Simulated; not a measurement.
# How fast states decay through Cs2PbI2Br2, part 2 of 2

Aim: relax a made-up compound, Cs2PbI2Br2, and see how good a tunnel barrier it would be. It is built by putting Br for Cl in the Cs2PbI2Cl2 structure of space group I4/mmm, with the volume rescaled by atomic radii. The parent structure comes from the Materials Project.

PBEsol DFT, plane waves, PAW files (the session's first sound run).

So far. Step 2 (Cell and atoms at rest): The largest force component on a free atom ends at 0.0069 eV/Å. Step 3 (Band edges): The searched edges give 1.92 eV, as on the mesh.

The structure was built from a prototype and need not be the compound's stable phase.

### 4. Decaying states in the gap

This step: PBEsol DFT, plane waves, PAW files; complex bands by layer matching along the plane's normal.

The same crystal is laid in a cell whose first two vectors span the (001) plane (indices of the standard conventional cell, whose axes can be ordered otherwise than in the bulk input). At fixed energy and wavevector in the plane the solver finds all kz, real and complex. A few wavevectors are listed, (0, 0) and (-0.5, -0.5) in units of the plane's reciprocal vectors; the slowest state needn't be among them.

input.yaml

```yaml
crystal:
  lattice:
    - [5.849177282, 0.0, 0.0]
    - [0.0, 5.849177282, 0.0]
    - [2.924588641, 2.924588641, 9.467941588]
  atoms:
    - { symbol: Cs, position: [0.6330132918, 0.6330132918, 0.7339734164] }
    - { symbol: Cs, position: [0.3669867082, 0.3669867082, 0.2660265836] }
    - { symbol: Pb, position: [0.0, 0.0, 0.0] }
    - { symbol: I, position: [0.832412584, 0.832412584, 0.335174832] }
    - { symbol: I, position: [0.167587416, 0.167587416, 0.664825168] }
    - { symbol: Br, position: [0.0, 0.5, 0.0] }
    - { symbol: Br, position: [0.5, 0.0, 0.0] }
kpoints:
  mp_grid: { grid: [4, 4, 4] }
scf:
  occupations: { method: fixed }
hamiltonian:
  xc: pbesol
output:
  eigenvalues: true
  transmission:
    leads: [[0, 0]]
    kpoints: [[0.0, 0.0], [-0.5, -0.5]]
    e_range: [-1.0, 2.92]
    de: 0.1
```

Launch:

```
dft run input.yaml --threads 2 --pin off --max-ram 4096MiB --backend cpu --events-out ev --progress --plain --runs-dir out
```

Numbers of over 12 decimals in the logs are rounded to 6 here.

Log:

```text
[...]
Crystal: 7 atoms, lattice volume = 323.926 Å³
Basis set: ecut = 420 eV, 6311 PW (Γ)
Bands: 48, of which v1, the nominal top of the filled ones, is band 40 counted from 1 (39 counted from 0)
Symmetry: 16 space group operations
[...]
k-points: 13 of 64
[...]
SCF iter   1: F=—  HF=-43273.122921 eV  |F-HF|=—  |Δ(HF+E_count)|=         —  Δρ=1.49e-3  dr2=1.02e-2  ethr=1.77e-3  ⟨swp⟩=5.9  Hψ=2295  notcnv=0  defer=71
[...]
SCF iter   6: F=-43273.121317 eV  HF=-43273.121317 eV  |F-HF|=8.97e-8  |Δ(HF+E_count)|=   1.05e-6  Δρ=4.04e-6  dr2=6.06e-8  ethr=1.25e-10  ⟨swp⟩=19.6  Hψ=3820  notcnv=0
SCF 1 converged in 6 iterations: F = -43273.121317 eV  dr2 = 6.06e-8
[...]
transmission: 14 of 28 steps passed
transmission: 28 of 28 steps passed
SCF converged after 6 iterations
Free energy (F): -43273.121317 eV
[...]
Internal energy: -43273.121317 eV  (E = F + TS)
E sigma→0 (E₀):  -43273.121317 eV
Fermi energy:    3.412008 eV
[...]
--- Band table (eV; the first three rows and the last of 13) ---
  k-point 0: bands = [... 36 lower, 2.3163, 2.4362, 2.5795, 2.5795, 6.8568, 7.4075, 8.0707, 8.0784, ... 4 higher]
  k-point 1: bands = [... 36 lower, 2.3436, 2.5482, 2.5482, 2.6119, 6.8301, 7.4986, 7.6936, 8.1362, ... 4 higher]
  k-point 2: bands = [... 36 lower, 2.3824, 2.5055, 2.5055, 2.6921, 7.0614, 7.5504, 7.5769, 7.7447, ... 4 higher]
  k-point 12: bands = [... 36 lower, 2.1494, 2.5310, 2.5310, 3.4091, 5.3871, 5.3871, 6.5788, 8.4670, ... 4 higher]
--- Transmission ---
  basis      : 293 plane waves across, 14 finite elements along
  points     : 2, as listed
  energies   : 40 from -1.000000 to 2.900000 eV about the Fermi level, 0.100000 eV apart; the leads are filled to 0.958615 eV, and channels, transmission and decay are at 1.000000 eV
  crystal 0  : I2Cs2Pb1Br2, at the sites [0, 0], period 9.4679 Å: whole cells are its period
    offset         : up to 0.0000 Å between an atom of the period and one for which it stands
    channels       : 0.000000e0 a spin
    conductance    : none, the energies end too early or step too widely for 300 K: set another output.transmission.e_range or a lower de, or, where they end at an eighth of basis.ecutwfc, a higher one
    slowest decay  : 0.3055 /Å at (0.0000, 0.0000)
```

Wall time 54 s (2 threads of Arm Neoverse V2, shared host); peak memory 1.5 GiB.

Numbers from this step:

* free energy: -43273.1213 eV
* Fermi energy: 3.412 eV
* gap on the k-mesh: 1.917 eV
* level to which the leads are filled: 0.9586 eV from the Fermi level
* decay constant at the filling level, zone centre: 0.3055 Å⁻¹
* decay constant at the filling level, slowest listed point: 0.3055 Å⁻¹

K parallel (0, 0); values up to 1.5 1/Å, a degenerate pair printed once or twice; energies at which all values exceed this have no row. Im kz of the slowest decaying states against energy, zero at the highest filled level on the SCF mesh:

```csv
energy (eV),decay 1 (Å⁻¹),decay 2 (Å⁻¹),decay 3 (Å⁻¹),decay 4 (Å⁻¹)
-1.00,0.0383,0.0948,0.300,0.606
-0.80,0.153,0.269,0.629,0.774
-0.70,0.0919,0.232,0.280,0.641
-0.50,0.235,0.387,0.665,0.768
-0.40,0.252,0.419,0.676,0.766
-0.20,0.274,0.461,0.695,0.758
-0.10,0.282,0.476,0.704,0.754
0.00,0.288,0.489,0.711,0.749
0.10,0.293,0.499,0.719,0.744
0.20,0.298,0.507,0.725,0.739
0.40,0.303,0.520,0.727,0.728
0.60,0.306,0.529,0.712,0.713
0.70,0.307,0.532,0.703,0.706
0.90,0.306,0.535,0.685,0.691
1.00,0.305,0.536,0.676,0.683
1.20,0.302,0.536,0.657,0.666
1.30,0.300,0.536,0.646,0.657
1.50,0.294,0.533,0.625,0.638
1.70,0.287,0.528,0.602,0.618
1.80,0.283,0.526,0.590,0.608
2.00,0.273,0.519,0.565,0.585
2.10,0.267,0.515,0.552,0.573
2.30,0.254,0.506,0.524,0.548
2.40,0.246,0.501,0.509,0.535
2.60,0.228,0.478,0.490,0.507
2.70,0.218,0.461,0.483,0.492
2.90,0.194,0.425,0.459,0.470
```

K parallel (-0.5, -0.5); values up to 1.5 1/Å, a degenerate pair printed once or twice; energies at which all values exceed this have no row. The Im kz of the slowest decaying states by energy, zero at the highest filled level on the SCF mesh:

```csv
energy (eV),decay 1 (Å⁻¹),decay 2 (Å⁻¹),decay 3 (Å⁻¹),decay 4 (Å⁻¹)
-1.00,0.277,0.815,1.09,1.21
-0.70,0.148,0.370,0.824,0.995
-0.40,0.275,0.374,0.827,0.960
-0.20,0.308,0.315,0.827,0.981
0.00,0.0129,0.340,0.825,0.981
0.10,0.258,0.348,0.824,0.977
0.40,0.323,0.363,0.818,0.960
0.70,0.347,0.364,0.809,0.935
1.00,0.352,0.359,0.798,0.907
1.20,0.335,0.364,0.789,0.885
1.50,0.291,0.367,0.775,0.851
1.80,0.187,0.366,0.758,0.815
2.10,0.148,0.359,0.739,0.776
2.30,0.253,0.350,0.725,0.749
2.60,0.319,0.328,0.702,0.708
2.90,0.284,0.354,0.666,0.676
```

At the listed wavevectors the last open channel is at -0.80 eV and the next at +2.00 eV on the grid, wider than the gap, since narrow bands can fall between grid energies. At +1.00 eV, the grid energy nearest the filling level (the middle of the gap on the SCF mesh), the slowest state at the listed wavevectors decays with κ = 0.305 Å⁻¹, its amplitude falling by e over 3.3 Å. Through 1 nm of this crystal that state's transmission falls by exp(−2 × 0.305 Å⁻¹ × 10 Å) = 0.0022.

### 5. Decay over the two-dimensional zone

The listed points could miss the slowest state, so one energy near mid-gap is solved on a mesh of 6×6.

Changes to input.yaml since step 4:

```diff
@@ -21,6 +21,2 @@
   eigenvalues: true
-  transmission:
-    leads: [[0, 0]]
-    kpoints: [[0.0, 0.0], [-0.5, -0.5]]
-    e_range: [-1.0, 2.92]
-    de: 0.1
+  transmission: { leads: [[0, 0]], kmesh: [6, 6], e_range: [0.96, 0.97], de: 0.05 }
```

Log:

```text
[...]
Crystal: 7 atoms, lattice volume = 323.926 Å³
Basis set: ecut = 420 eV, 6311 PW (Γ)
Bands: 48, of which v1, the nominal top of the filled ones, is band 40 counted from 1 (39 counted from 0)
Symmetry: 16 space group operations
[...]
k-points: 13 of 64
[...]
SCF iter   1: F=—  HF=-43273.122921 eV  |F-HF|=—  |Δ(HF+E_count)|=         —  Δρ=1.49e-3  dr2=1.02e-2  ethr=1.77e-3  ⟨swp⟩=5.9  Hψ=2295  notcnv=0  defer=71
[...]
SCF iter   6: F=-43273.121317 eV  HF=-43273.121317 eV  |F-HF|=8.97e-8  |Δ(HF+E_count)|=   1.05e-6  Δρ=4.04e-6  dr2=6.06e-8  ethr=1.25e-10  ⟨swp⟩=19.6  Hψ=3820  notcnv=0
SCF 1 converged in 6 iterations: F = -43273.121317 eV  dr2 = 6.06e-8
[...]
transmission: 42 of 140 steps passed
transmission: 84 of 140 steps passed
transmission: 126 of 140 steps passed
transmission: 140 of 140 steps passed
SCF converged after 6 iterations
Free energy (F): -43273.121317 eV
[...]
Internal energy: -43273.121317 eV  (E = F + TS)
E sigma→0 (E₀):  -43273.121317 eV
Fermi energy:    3.412008 eV
[...]
--- Band table (eV; the first three rows and the last of 13) ---
  k-point 0: bands = [... 36 lower, 2.3163, 2.4362, 2.5795, 2.5795, 6.8568, 7.4075, 8.0707, 8.0784, ... 4 higher]
  k-point 1: bands = [... 36 lower, 2.3436, 2.5482, 2.5482, 2.6119, 6.8301, 7.4986, 7.6936, 8.1362, ... 4 higher]
  k-point 2: bands = [... 36 lower, 2.3824, 2.5055, 2.5055, 2.6921, 7.0614, 7.5504, 7.5769, 7.7447, ... 4 higher]
  k-point 12: bands = [... 36 lower, 2.1494, 2.5310, 2.5310, 3.4091, 5.3871, 5.3871, 6.5788, 8.4670, ... 4 higher]
--- Transmission ---
  basis      : 293 plane waves across, 14 finite elements along
  points     : 10, standing for a mesh of 6 x 6
  energies   : 1 from 0.960000 to 0.960000 eV about the Fermi level; the leads are filled to 0.958615 eV, and channels, transmission and decay are at 0.960000 eV
[...]
channels       : 0.000000e0 a spin
    conductance    : none, crystal 0 has no channel at the energies, or these end too early or step too widely for 300 K: set another output.transmission.e_range or a lower de, or, where they end at an eighth of basis.ecutwfc, a higher one
    slowest decay  : 0.3059 /Å at (0.0000, 0.0000)
```

Elapsed: 46 s, on 2 threads; peak memory 1.5 GiB.

Numbers from this step:

- least decay constant on the mesh: 0.3059 Å⁻¹

Slowest decay constant (1/Å; 0 where a channel is open) over k1 and k2. At 0.9600 eV from the Fermi level.

Ten even steps from '0' (0.306) to '9' (0.463):
```
794249
342124
221012
342124
794249
373237
```
Columns: k1 (b1) from -0.5 to 0.333; rows upwards: k2 (b2) from -0.5 to 0.333.

The least value on the mesh is 0.306 Å⁻¹ at +0.96 eV. At that energy the listed points give about 0.306 Å⁻¹ by interpolation, so the mesh holds no clearly slower state.

### 6. What came out

```json
{"band gap": "1.92 eV", "least decay constant at mid-gap, normal to (001)": "0.305 Å⁻¹", "least decay constant on a mesh, normal to (001)": "0.306 Å⁻¹"}
```

**Reading.** With PBEsol, the slowest decay at the wavevectors tried is κ = 0.305 Å⁻¹, normal to (001). Through such a film the transmission near mid-gap falls as exp(−2κd), a factor of ten every 3.8 Å. A free electron under a barrier of half the gap would need a mass of 0.37 mₑ to decay at this rate. The compound is made up by substitution; its stability against other phases and against distortions of the cell's symmetry was not tested. A semilocal functional narrows gaps, while spin-orbit coupling, left out here, narrows them in compounds of heavy elements, so the error in κ can go either way.

[Logs are printed without paths, hosts, clocks, repeated set-up lines and the standing remarks that a program may print on its own settings, such as how far it seeks lower states.]

[Hosts, paths, dates, database ids (printed as entryN), source tags and the programs' standing remarks are cut or masked in the printed files.]

[New means built here by substitution; the compound itself may be known and measured.]
